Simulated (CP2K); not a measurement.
## Core excitations of thiourea

Aim: the absorption lines of gas-phase thiourea (S L₂,₃ and C K edges), atom by atom, and how they depend on functional, basis and the core-level correction.

Method: linear-response TDDFT with core-valence separation, all-electron GAPW, in CP2K 2026.2.

## Step 1: The starting structure

Bond lengths: N1–C2 1.349 Å, C2–N3 1.349 Å, C2–S4 1.650 Å, N1–H5 1.011 Å, N1–H6 1.014 Å, N3–H7 1.011 Å, N3–H8 1.014 Å. Angles: N1–C2–N3 114.3°, N1–C2–S4 122.8°, N3–C2–S4 122.8°, C2–N1–H5 118.3°, C2–N1–H6 116.1°, H5–N1–H6 115.4°, C2–N3–H7 118.3°, C2–N3–H8 116.1°, H7–N3–H8 115.4°.

## Step 2: Geometry

The start structure is a rough guess, built from the bonding pattern.

File run.inp:

```
&GLOBAL
  PROJECT mol
  RUN_TYPE GEO_OPT
  PRINT_LEVEL LOW
  PREFERRED_DIAG_LIBRARY SCALAPACK
&END GLOBAL
&MOTION
  &GEO_OPT
    OPTIMIZER BFGS
    MAX_ITER 60
    MAX_FORCE 6.0E-4
    MAX_DR 6.0E-3
    RMS_DR 3.0E-3
  &END GEO_OPT
&END MOTION
&FORCE_EVAL
  &DFT
    BASIS_SET_FILE_NAME BASIS_MOLOPT_UZH
    POTENTIAL_FILE_NAME POTENTIAL_UZH
    CHARGE 0
    &MGRID
      CUTOFF 320
      REL_CUTOFF 40
    &END MGRID
    &SCF
      EPS_SCF 1.0E-6
      MAX_SCF 60
    &END SCF
    &XC
      &XC_FUNCTIONAL PBE
      &END XC_FUNCTIONAL
    &END XC
  &END DFT
  &SUBSYS
    &CELL
      ABC 11 11 11
      PERIODIC XYZ
    &END CELL
    &TOPOLOGY
      &CENTER_COORDINATES
      &END CENTER_COORDINATES
    &END TOPOLOGY
    &COORD
      N     0.980400   -0.501200   -0.392800
      C     0.104100    0.429800    0.036500
      N    -1.115400   -0.056400    0.345500
      S     0.491100    2.028300    0.172100
      H     0.867800   -1.451500   -0.067500
      H     1.939100   -0.192100   -0.507700
      H    -1.434400   -0.888700   -0.131100
      H    -1.832700    0.631800    0.545000
    &END COORD
    &KIND N
      BASIS_SET TZV2P-MOLOPT-PBE-GTH-q5
      POTENTIAL GTH-PBE-q5
    &END KIND
    &KIND C
      BASIS_SET TZV2P-MOLOPT-PBE-GTH-q4
      POTENTIAL GTH-PBE-q4
    &END KIND
    &KIND S
      BASIS_SET TZV2P-MOLOPT-PBE-GTH-q6
      POTENTIAL GTH-PBE-q6
    &END KIND
    &KIND H
      BASIS_SET TZV2P-MOLOPT-PBE-GTH-q1
      POTENTIAL GTH-PBE-q1
    &END KIND
  &END SUBSYS
&END FORCE_EVAL
```

Command:

```console
> OMP_NUM_THREADS=2 cp2k.psmp -i run.inp -o run.out
```

Numbers of over 12 decimals in the logs are rounded to 6 here.

Log:

```text
 [... set-up and first SCF ...]
    15 DIIS/Diag.  0.45E-06    0.6     0.00000046       -38.1803675650 -1.58E-12
  *** SCF run converged in    15 steps ***
  Electronic density on regular grids:        -24.0000000003       -0.0000000003
  Core density on regular grids:               23.9999999983       -0.0000000017
  Total charge density on r-space grids:       -0.0000000020
  Total charge density g-space grids:          -0.0000000020
  Overlap energy of the core charge distribution:               5.71175e-07
[...]
Total charge density on r-space grids:       -0.0000000005
  Total charge density g-space grids:          -0.0000000005
  Overlap energy of the core charge distribution:               4.68136e-07
  Self energy of the core charge distribution:                -92.824887
  Core Hamiltonian energy:                                     26.263472
  Hartree energy:                                              38.870371
  Exchange-correlation energy:                                -10.491405
  Total energy:                                               -38.182448
 ENERGY| Total FORCE_EVAL ( QS ) energy [hartree]            -38.182448
```

Wall time 2.3 min (2 threads of Arm Neoverse V2, shared host); peak memory 0.73 GiB; 3.9 min of CPU time.

The optimisation converged. Bond lengths (Å): N1–C2 1.373, C2–N3 1.373, C2–S4 1.665, N–H 1.013 to 1.016.

## Step 3: S L₂,₃ edge, PBEh(45%), aug-cc-pVDZ

One atom of each bonding pattern is excited: S4 (bonded to C).

File run.inp:

```
&GLOBAL
  PROJECT mol
  RUN_TYPE ENERGY
  PRINT_LEVEL LOW
  PREFERRED_DIAG_LIBRARY SCALAPACK
&END GLOBAL
&FORCE_EVAL
  &DFT
    BASIS_SET_FILE_NAME EMSL_BASIS_SETS
    POTENTIAL_FILE_NAME POTENTIAL
    AUTO_BASIS RI_XAS MEDIUM
    CHARGE 0
    &MGRID
      CUTOFF 300
      REL_CUTOFF 50
      NGRIDS 5
    &END MGRID
    &QS
      METHOD GAPW
    &END QS
    &POISSON
      PERIODIC NONE
      PSOLVER WAVELET
    &END POISSON
    &SCF
      SCF_GUESS ATOMIC
      EPS_SCF 1.0E-07
      MAX_SCF 60
    &END SCF
    &RELATIVISTIC
      METHOD ZORA
      ZORA_TYPE MP
      TRANSFORMATION ATOM
    &END RELATIVISTIC
    &XC
      &XC_FUNCTIONAL
        &HYB_GGA_XC_PBEH
          _BETA 0.45
        &END HYB_GGA_XC_PBEH
      &END XC_FUNCTIONAL
      &HF
        FRACTION 0.45
        &MEMORY
          MAX_MEMORY 3000
        &END MEMORY
      &END HF
    &END XC
    &XAS_TDP
      &DONOR_STATES
        DEFINE_EXCITED BY_INDEX
        ATOM_LIST 4
        STATE_TYPES 2p
        N_SEARCH 8
        LOCALIZE
      &END DONOR_STATES
      TAMM_DANCOFF T
      N_EXCITED 16
      EXCITATIONS RCS_SINGLET
      EXCITATIONS RCS_TRIPLET
      SOC
      GRID S 150 200
      &KERNEL
        RI_REGION 3
        &XC_FUNCTIONAL
          &HYB_GGA_XC_PBEH
            _BETA 0.45
          &END HYB_GGA_XC_PBEH
        &END XC_FUNCTIONAL
        &EXACT_EXCHANGE
          FRACTION 0.45
        &END EXACT_EXCHANGE
      &END KERNEL
    &END XAS_TDP
    &LOCALIZE
    &END LOCALIZE
  &END DFT
  &SUBSYS
    &CELL
      ABC 12 12 12
      PERIODIC NONE
    &END CELL
    &TOPOLOGY
      &CENTER_COORDINATES
      &END CENTER_COORDINATES
    &END TOPOLOGY
    &COORD
      N     0.985843   -0.504824   -0.436905
      C     0.109317    0.440582    0.034377
      N    -1.124090   -0.046240    0.388740
      S     0.510375    2.051083    0.165247
      H     0.858906   -1.483453   -0.193728
      H     1.941486   -0.187561   -0.551011
      H    -1.455807   -0.925753    0.003183
      H    -1.826029    0.656167    0.590098
    &END COORD
    &KIND N
      BASIS_SET aug-cc-pVDZ
      POTENTIAL ALL
    &END KIND
    &KIND C
      BASIS_SET aug-cc-pVDZ
      POTENTIAL ALL
    &END KIND
    &KIND S
      BASIS_SET aug-cc-pVDZ
      POTENTIAL ALL
    &END KIND
    &KIND H
      BASIS_SET aug-cc-pVDZ
      POTENTIAL ALL
    &END KIND
  &END SUBSYS
&END FORCE_EVAL
```

Log:

```text
[banner, memory and clock lines left out]
 [... set-up lines ...]
 [... banner ...]
 TOTAL NUMBERS AND MAXIMUM NUMBERS
  Total number of            - Atomic kinds:                                   4
                             - Atoms:                                          8
                             - Shell sets:                                    52
                             - Shells:                                        58
                             - Primitive Cartesian functions:                103
                             - Cartesian basis functions:                    140
                             - Spherical basis functions:                    132
  Maximum angular momentum of the orbital basis functions:                     2
 SCF PARAMETERS         Density guess:                                    ATOMIC
                        max_scf:                                              60
                        max_scf_history:                                       0
                        max_diis:                                              4
                        eps_scf:                                        1.00E-07
                        eps_scf_history:                                0.00E+00
                        eps_diis:                                       1.00E-01
                        eps_eigval:                                     1.00E-05
                        level_shift [a.u.]:                             0.000000
                        Mixing method:                           DIRECT_P_MIXING
                        No outer SCF
 Extrapolation method: initial_guess
 Number of electrons:                                                         40
 Number of occupied orbitals:                                                 20
 Number of molecular orbitals:                                                20
 Number of orbital functions:                                                132
 Number of independent orbital functions:                                    132
 SCF WAVEFUNCTION OPTIMIZATION
  Step     Update method      Time    Convergence         Total energy    Change
     1 P_Mix/Diag. 0.40E+00    7.3     0.49302769      -550.5615959347 -5.51E+02
     2 P_Mix/Diag. 0.40E+00    1.6     0.35163300      -550.0548115025  5.07E-01
     3 P_Mix/Diag. 0.40E+00    1.6     0.22679610      -549.8290764984  2.26E-01
     4 P_Mix/Diag. 0.40E+00    1.6     0.13958744      -549.7245769854  1.04E-01
     5 P_Mix/Diag. 0.40E+00    1.6     0.08418346      -549.6734686395  5.11E-02
     6 DIIS/Diag.  0.31E-02    1.5     0.04898118      -549.6471164879  2.64E-02
     7 DIIS/Diag.  0.53E-03    1.5     0.00044761      -549.6140352336  3.31E-02
     8 DIIS/Diag.  0.78E-03    1.5     0.00131931      -549.6140333639  1.87E-06
     9 DIIS/Diag.  0.32E-03    1.6     0.00021345      -549.6140367348 -3.37E-06
    10 DIIS/Diag.  0.30E-04    1.6     0.00002541      -549.6140369414 -2.07E-07
    11 DIIS/Diag.  0.13E-04    1.5     0.00000673      -549.6140369434 -2.06E-09
    12 DIIS/Diag.  0.63E-05    1.5     0.00000359      -549.6140369436 -2.01E-10
    13 DIIS/Diag.  0.33E-05    1.5     0.00000170      -549.6140369437 -5.67E-11
    14 DIIS/Diag.  0.13E-05    1.5     0.00000091      -549.6140369437 -6.59E-12
    15 DIIS/Diag.  0.55E-06    1.5     0.00000034      -549.6140369437 -2.84E-12
    16 DIIS/Diag.  0.13E-06    1.5     0.00000011      -549.6140369437 -1.25E-12
    17 DIIS/Diag.  0.12E-06    1.6     0.00000006      -549.6140369437  6.82E-13
  *** SCF run converged in    17 steps ***
  Electronic density on regular grids:        -27.4372486358       12.5627513642
  Core density on regular grids:               40.0000000000       -0.0000000000
  Hard and soft densities (Lebedev):         -137.3381315056     -124.7753800261
  Total Rho_soft + Rho1_hard - Rho1_soft      -40.0000001153
  Total charge density (r-space):              -0.0000001153
  Total Rho_soft + Rho0_soft (g-space):         0.0000000172
  Overlap energy of the core charge distribution:               1.30956e-06
  Self energy of the core charge distribution:               -302.297288
  Core Hamiltonian energy:                                   -250.089665
  Hartree energy:                                              92.490427
  Exchange-correlation energy:                                 -7.987256
  Hartree-Fock Exchange energy:                               -20.173751
  GAPW| Exc from hard and soft atomic rho1:                   -17.991877
  GAPW| local Eh = 1 center integrals:                        -43.564628
  Total energy:                                              -549.614037
  !===========================================================================!
  !                              XAS TDP                                      !
  !    Starting TDDFPT driven X-rays absorption spectroscopy calculations     !
  !===========================================================================!
  # Create and initialize the XAS_TDP environment
 LOCALIZE| The spread relative to a set of orbitals is computed
 LOCALIZE| Orbitals to be localized: Those with index between          1 and        8
 LOCALIZE| Spread defined by the Berry phase operator
 LOCALIZE| Optimal unitary transformation generated by Jacobi algorithm
  XAS_TDP| Reference calculation: Restricted Closed-Shell Kohn-Sham
  XAS_TDP| Tamm-Dancoff Approximation (TDA): On
  XAS_TDP| Transition Dipole Representation: VELOCITY
  XAS_TDP| EPS_PGF_XAS: 1.0E-05 (= EPS_PGF_ORB)
  XAS_TDP| EPS_FILTER: 1.0E-10
  XAS_TDP| Radial Grid(s) Info: Kind,  na,  nr
                                   S, 150, 200
  XAS_TDP| RI Region's Radius:  3.00 Ang
  XAS_TDP| XC Kernel Functional(s) used for the kernel:
 [... set-up lines ...]
  XAS_TDP| Exact Exchange Kernel: Yes
  EXACT_EXCHANGE| Scale: 0.450
  EXACT_EXCHANGE| Potential : Coulomb
  EXACT_EXCHANGE| EPS_SCREENING: 1.0E-08
  XAS_TDP| Overlap matrix occupation:  1.00
  # Localizing core orbitals for better identification
    Spread Functional     sum_in -w_i ln(|z_in|^2)    sum_in w_i(1-|z_in|^2)
                          sum_in w_i(1-|z_in|^2)/n
    Initial Spread (Berry) :                 1.6524125047        1.6455764860
                                             0.2056970607
    Localization by iterative Jacobi rotation
    Localization  for spin   1 converged in   7860 iterations
    Spread Functional     sum_in -w_i ln(|z_in|^2)    sum_in w_i(1-|z_in|^2)
                          sum_in w_i(1-|z_in|^2)/n
    Total Spread (Berry) :                   1.0469662715        1.0446831089
                                             0.1305853886
  # Diagonalize localized MOs wrt the KS matrix in the subspace of each excited
    atom for better donor state identification.
  # Assign the relevant subset of the    8  lowest energy MOs to excited atoms
                    Associated    Associated        Distance to   MO spread (Ang^2)
  Spin  MO index    atom index     atom kind    MO center (Ang)   -w_i ln(|z_ij|^2)
     1         1             4             S          1.092E-06           3.547E-03
     1         5             4             S          1.888E-03           7.618E-02
     1         6             4             S          1.642E-03           6.831E-02
     1         7             4             S          3.428E-05           6.813E-02
     1         8             4             S          4.565E-05           6.809E-02
  # Integrating the xc kernel on the atomic grids ...
      Excited atom, natoms in RI_REGION:
                 4                    6
  # Computing the RI 3-center Coulomb integrals ...
  # Computing the RI 3-center Exchange integrals for batch    1(/   1) of 1 atoms of kind: S
  # Start of calculations for donor state of type 2p for atom   4 of kind S
    The following localized MO(s) have been associated with the donor state(s)
    based on the overlap with the components of a minimal STO basis:
                                             Spin   MO index     overlap(sum)
                                                1          6          1.40816
                                                1          7          1.32464
                                                1          8          1.28524
    The next best overlap for spin 1 is 0.00178 for MO with index    1
    Mulliken population analysis retricted to the associated MO(s) yields:
                                                  Spin  MO index     charge
                                                     1         6      1.001
                                                     1         7      1.000
                                                     1         8      1.000
    Calculations done:
    First singlet XAS excitation energy (eV):                162.336943
    First triplet XAS excitation energy (eV):                162.219054
    First SOC XAS excitation energy (eV):                    161.858622
  !===========================================================================!
  !     End of TDDFPT driven X-rays absorption spectroscopy calculations      !
  !===========================================================================!
 ENERGY| Total FORCE_EVAL ( QS ) energy [hartree]           -549.614037
```

Run time: 40 s. Hardware: 2 threads; peak memory 1.3 GiB.

132 basis functions. The leading line of an atom is its first one with 35 % of the strongest within 2.5 eV of its lowest line over the strength cut. The first lines with a strength over 0.0003, states within 0.01 eV together:

| atom | energy (eV) | states | strength, one atom |
| --- | --- | --- | --- |
| S4 (bonded to C) | 162.03 | 1 | 0.0005 |
|  | 162.16 | 1 | 0.0004 |
|  | 163.12 | 1 | 0.0004 |
|  | 163.22 | 1 | 0.0003 |
|  | 163.83 | 1 | 0.0028 |
|  | 163.86 | 1 | 0.0015 |
|  | 163.92 | 2 | 0.0025 |

Broadened with Gaussians of full width 0.5 eV, alike atoms added (oscillator strength per eV; rows of zeros left out):

| E (eV) | sum |
| --- | --- |
| 161.75 | 0.001 |
| 162.00 | 0.002 |
| 162.25 | 0.001 |
| 163.00 | 0.001 |
| 163.25 | 0.001 |
| 163.50 | 0.004 |
| 163.75 | 0.012 |
| 164.00 | 0.012 |
| 164.25 | 0.004 |
| 164.50 | 0.002 |
| 164.75 | 0.009 |
| 165.00 | 0.015 |
| 165.25 | 0.007 |
| 165.50 | 0.002 |
| 165.75 | 0.002 |
| 166.00 | 0.006 |
| 166.25 | 0.005 |
| 166.50 | 0.003 |
| 166.75 | 0.003 |
| 167.00 | 0.005 |
| 167.25 | 0.006 |
| 167.50 | 0.004 |
| 167.75 | 0.006 |
| 168.00 | 0.007 |
| 168.25 | 0.005 |
| 168.50 | 0.002 |
| 168.75 | 0.002 |
| 169.00 | 0.004 |

## Step 4: GW2X correction, S L₂,₃ edge

Changed: GW2X switched on. The orbitals of the earlier run with this functional and basis are copied in, so most of the SCF is skipped.

Edit run.inp of step 3 so:

```diff
@@ -25,3 +25,3 @@
     &SCF
-      SCF_GUESS ATOMIC
+      SCF_GUESS RESTART
       EPS_SCF 1.0E-07
@@ -72,2 +72,4 @@
       &END KERNEL
+      &GW2X
+      &END GW2X
     &END XAS_TDP
```

Log:

```text
 [... SCF ...]
 Total energy:                                              -549.614037
 [...]
  # Start of calculations for donor state of type 2p for atom   4 of kind S
    The following localized MO(s) have been associated with the donor state(s)
    based on the overlap with the components of a minimal STO basis:
                                             Spin   MO index     overlap(sum)
                                                1          6          1.40816
                                                1          7          1.32464
                                                1          8          1.28524
    The next best overlap for spin 1 is 0.00178 for MO with index    1
    Mulliken population analysis retricted to the associated MO(s) yields:
                                                  Spin  MO index     charge
                                                     1         6      1.001
                                                     1         7      1.000
                                                     1         8      1.000
    - GW2X correction for donor MO with spin  1 and MO index    6:
                             iteration                convergence (eV)
                                     1                        8.833143
                                     2                        1.174813
                                     3                        0.008887
      Final GW2X shift for this donor MO (eV):   3.198053
    - GW2X correction for donor MO with spin  1 and MO index    7:
                             iteration                convergence (eV)
                                     1                        8.877929
[...]
Final GW2X shift for this donor MO (eV):   3.197523
    - GW2X correction for donor MO with spin  1 and MO index    8:
                             iteration                convergence (eV)
[...]
2                        1.202396
                                     3                        0.009347
      Final GW2X shift for this donor MO (eV):   3.243783
    Calculations done:
    First singlet XAS excitation energy (eV):                165.580721
    First triplet XAS excitation energy (eV):                165.416587
    First SOC XAS excitation energy (eV):                    165.072619
    Ionization potentials for XPS (GW2X + SOC):              170.108777
                                                             169.006631
                                                             168.932311
  !===========================================================================!
  !     End of TDDFPT driven X-rays absorption spectroscopy calculations      !
  !===========================================================================!
 ENERGY| Total FORCE_EVAL ( QS ) energy [hartree]           -548.291711
```

Elapsed: 16 s, on 2 threads; peak memory 1.3 GiB; 25 s of CPU time.

The closing ENERGY line (-548.292 Ha) differs from the SCF total energy (-549.614 Ha); it is printed after the GW2X step and isn't used here.

The lowest line over the strength cut lies at 165.24 eV, against 162.03 eV (PBEh(45%), aug-cc-pVDZ).

Core ionisation energies at this level: S4 168.93/169.01/170.11 eV; the 2p½ level lies 1.14 eV above the 2p3/2 pair.

(Part 1 of 2 ends here.)

[Banner, clock and machine lines of the logs are left out without a mark of their own.]

[Logs are printed without paths, hosts, clocks, repeated set-up lines and the standing remarks that a program may print on its own settings, such as how far it seeks lower states.]

[Hosts, paths, dates, database ids (printed as entryN), source tags and the programs' standing remarks are cut or masked in the printed files.]
